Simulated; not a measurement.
# Screening length and gate capacitance of a 3R-stacked 2H-MoSSe bilayer from the polarisability of one sheet

A designer of a layered gate stack would like to compute one free sheet and obtain the capacitance of any pile of them. This is tried here for two sheets of 2H-MoSSe in 3R (AB) stacking between two gate planes. The first attempt at the capacitance contains an error, which is found and corrected further on.

## From Gauss's law to a length per sheet

Let the gates lie at z = 0 and z = d, with charge densities +σ and −σ. The displacement D = σ is the same in every layer, and the field in the empty parts of the gap is

F₀ = D/ε₀ = σ/ε₀

Let ρ(z) be the charge density of a sheet, averaged over planes parallel to it. Gauss's law, ε₀ dF/dz = ρ, gives

F(z) = F₀ + (1/ε₀) ∫₀ᶻ ρ(z′) dz′

The voltage is the integral of F across the gap. Exchanging the order of the two integrations gives

V = ∫₀ᵈ F dz = F₀d + (1/ε₀) ∫₀ᵈ (d − z′) ρ(z′) dz′

The layer is neutral, so the term with d vanishes. The other term contains the dipole per area, p/A = ∫ z′ρ dz′:

V = F₀d − p/(ε₀A)

This step requires all the charge of the layer to lie between the gates.

MoSSe has sulfur on one face and selenium on the other, and so carries a permanent dipole. That part shifts V by a constant and drops out of the differential capacitance. For the induced part, the first approximation is a linear response, p = αF₀, with the atoms held in place. The voltage is then lowered by F₀ℓ, with

ℓ = α/(ε₀A)

For a uniform slab of thickness t and permittivity ε, the field inside is F₀/ε. The voltage is lowered by F₀t − F₀t/ε, so that

ℓ = t(1 − 1/ε)

Taken apart, t and ε depend on where the slab is said to end; ℓ does not.

Beyond a neutral sheet the integral of ρ is zero and the field is F₀ again. A second sheet that lies wholly outside the first one's charge therefore feels the same F₀. The second approximation is that each sheet responds as if it were alone at the real spacing too. The lengths then add, as for capacitors in series:

V = F₀(d − Σℓ)

C/A = ε₀/(d − Σℓ)

## The numbers, first attempt

| quantity | symbol | value | unit | origin |
| --- | --- | --- | --- | --- |
| dipole of a cell per unit field along the normal, free 2H-MoSSe monolayer, atoms held, small fields | α_a | 0.2654 | e Å²/V | computed [1] |
| area of its cell | A_a | 8.963 | Å² | computed [1] |
| distance between the outermost atomic planes of the stack | t | 9.424 | Å | computed [2] |
| area of the stack's cell | A_s | 8.971 | Å² | computed [2] |
| distance between the mid-planes of neighbouring sheets | d_12 | 6.186 | Å | computed [3] |
| gap of the stack along its band path | E_g | 0.8720 | eV | computed [3] |
| distance from the outermost atoms to each gate's charge plane | g | 8 | Å | chosen condition |
| relative permittivity of SiO₂ in the definition of the equivalent oxide thickness | ε_ox | 3.9 | – | convention |

[1] Computed: unnamed code, plane-wave DFT, PBE-D3(BJ), built-in PAW; response to a field along the normal, atoms held.

[2] Computed: unnamed code, plane-wave DFT, PBE-D4, built-in PAW; response to a field along the normal, atoms held.

[3] Computed: unnamed code, plane-wave DFT, PBE-D4, built-in PAW.

Constants: ε_0 = 8.8542×10⁻¹² F/m; e = 1.6022×10⁻¹⁹ C.

With lengths in Å and charges in e, the vacuum permittivity is

ε₀ = (8.8542×10⁻¹²)/(1.6022×10⁻¹⁹) × 10⁻¹⁰ = 0.005526 e/(V Å)

The screening length of one sheet is

ℓₐ = αₐ/(ε₀Aₐ) = 0.2654/(0.005526 × 8.963) = 5.358 Å

and that of the stack is

ℓ = 2 × 5.358 = 10.72 Å

The stack is the dielectric, so its thickness t = 9.424 Å is taken as the plate distance. It differs from ℓ by

|9.424 − 10.72| = 1.296 Å

With 1 F/m² = 100 µF/cm², this gives

C/A = (8.8542×10⁻¹²)/(1.296×10⁻¹⁰) × 100 = 6.832 µF/cm²

## A negative thickness

The formula contains d − ℓ, not its magnitude. With the sign restored, the difference is −1.296 Å, and the voltage would fall as the gates were charged. The slab relation raises the same alarm: even a perfect metal, with ε → ∞, only reaches ℓ = t, whereas here ℓ exceeds t.

The step to ℓ follows the derivation; the choice of plate distance does not. The length t runs between the outermost nuclei, and the electrons that screen the field reach beyond them. Plates placed at those nuclei would cut through the charge that the derivation requires to lie between them. The gates in fact stand g = 8 Å further out on each side, and these two gaps are capacitors in series with the stack.

## The corrected capacitance

The distance between the gates is

d = t + 2g = 9.424 + 2 × 8 = 25.42 Å

The vacuum gap with the same capacitance has the thickness

dᵥ = d − ℓ = 25.42 − 10.72 = 14.70 Å

so that

C/A = (8.8542×10⁻¹²)/(14.70×10⁻¹⁰) × 100 = 0.6023 µF/cm²

This replaces the 6.832 µF/cm² of the first attempt, which is wrong. An oxide of permittivity 3.9 with the corrected capacitance is 3.9 times as thick as the vacuum gap:

EOT = 3.9 × 14.70/10 = 5.73 nm

The effective permittivity of the whole space is

ε_eff = d/dᵥ = 25.42/14.70 = 1.73

This describes the chosen gap, vacuum included, and is not a material constant of MoSSe. The capacitance and the oxide thickness also belong to the choice g = 8 Å; only ℓ is a property of the stack.

The cell of the stack is slightly larger than that of the free sheet. Spreading each dipole over the stack's cell gives

ℓ′ = 2 × 0.2654/(0.005526 × 8.971) = 10.71 Å

| step | symbol | value | unit |
| --- | --- | --- | --- |
| vacuum permittivity in e/(V Å) | ε~_0 | 0.005526 | e/(V Å) |
| screening length of the 2H-MoSSe monolayer | ℓ_a | 5.358 | Å |
| screening length of the stack | ℓ | 10.72 | Å |
| distance between the gates | d | 25.42 | Å |
| vacuum-equivalent thickness | d_v | 14.70 | Å |
| capacitance per area | C/A | 0.6023 | µF/cm² |
| equivalent oxide thickness | EOT | 5.73 | nm |
| effective permittivity of the space between the gates | ε_eff | 1.73 | – |
| the same with each dipole spread over the stack's own cell | ℓ' | 10.71 | Å |

## Against the whole bilayer in a field

| quantity | estimate | reference | unit | estimate less reference |
| --- | --- | --- | --- | --- |
| screening length; reference: the whole stack in a field, dipole per area over ε₀ times the field | 10.72 | 10.79 (a) | Å | −0.070 (−0.6 %) |
| screening length with the stack's cell area | 10.71 | 10.79 (a) | Å | −0.080 (−0.7 %) |
| capacitance per area; reference: the same gates with the stack's own screening length | 0.6023 | 0.6052 (a) | µF/cm² | −0.0029 (−0.5 %) |

(a) Full calculation, as in [2].

The reference for ℓ is a density-functional calculation of the complete bilayer in a uniform field, without metal gates. The sum of free sheets falls short of it by 0.07 Å, or 0.6 %, so additivity holds closely: for this pair, computing one free sheet is enough to predict the capacitance between the chosen gates. It does so although the induced charges of the two layers overlap: in the full calculation the field midway between them is only about a fifth of the applied one.

The change of cell area does not explain the remainder: the numbers show that it lowers the estimate by a further 0.01 Å. Contact between the two layers can act in the right direction, since charge able to shift from one sheet to the other adds to the polarisability. That is an argument for the sign; that it accounts for the whole miss is conjecture. Runs for both the bilayer and the free sheet also warned of a rough exchange–correlation potential where the density is thin, so part of the difference may be numerical, with unknown sign.

The capacitance row is no separate test, because its reference puts the bilayer's ℓ into the same gate formula. It shows how an error is passed on: a relative error in ℓ enters C multiplied by ℓ/dᵥ, here about 0.7. It would be magnified only if the gates stood closer together than 2ℓ.

Both calculations use the PBE functional, whose gaps are usually too small and whose polarisabilities tend to be somewhat too large. The agreement does not test that error.

## Where the formula holds

**Frequency.** The values apply to fields too fast for the atoms to follow, yet slow compared with electronic excitations. In a steady field the atoms also move, which raises ℓ and C. This ionic part can be large in strongly polar sheets; for the largely covalent bonds of MoSSe it is expected to be modest.

**Temperature and doping.** Both layers must remain insulating. The computed gap of 0.872 eV is far above the thermal energy at room temperature, roughly 0.03 eV, so heat alone supplies few carriers. Once doping or the gates bring in carriers, the layers act as charged plates themselves, and their charges must be found from Gauss's law together with the density of states.

**Field.** The voltage between the mid-planes of the two layers changes by about F₀(d₁₂ − ℓₐ), where d₁₂ − ℓₐ = 6.186 − 5.358 = 0.828 Å. In the direction that narrows the gap, a field F₀ of the order of 1 V/Å could therefore close it. Linear response fails there at the latest, because charge then passes from one layer to the other.

**Size and coupling.** The layers must be much wider than the gate distance, or fringe fields enter. In thicker stacks with aligned permanent dipoles, the built-in voltage steps add up until charge moves between the outer sheets. If the layers are pressed together, or a real metal touches them, the electron clouds overlap more strongly and charge shifts at the contact; the complete structure must then be calculated as one system.

Measured cost of this study's runs, whether or not they are used above (MoSeS, k-mesh 18×18×1, cutoff 420 eV), on shared hosts:

| run | level | atoms | hardware | runs | wall time |
| --- | --- | --- | --- | --- | --- |
| SCF, bands and DOS | PBE-D4 | 6 | 4 threads of Intel Xeon Platinum 8259CL at 2.50GHz (Skylake/Cascade Lake) | 2 | 43 to 51 s each |
| SCF and bands | PBE-D4 | 6 | 4 threads of Intel Xeon Platinum 8259CL at 2.50GHz (Skylake/Cascade Lake) | 4 | 26 to 29 s each |
| SCF, bands and DOS | PBE-D3(BJ) | 3 | 2 threads of Intel Xeon 6975P-C (Granite Rapids) | 2 | 17 s each |
| SCF and bands | PBE-D3(BJ) | 3 | 2 threads of Intel Xeon 6975P-C (Granite Rapids) | 3 | 8.1 to 8.8 s each |
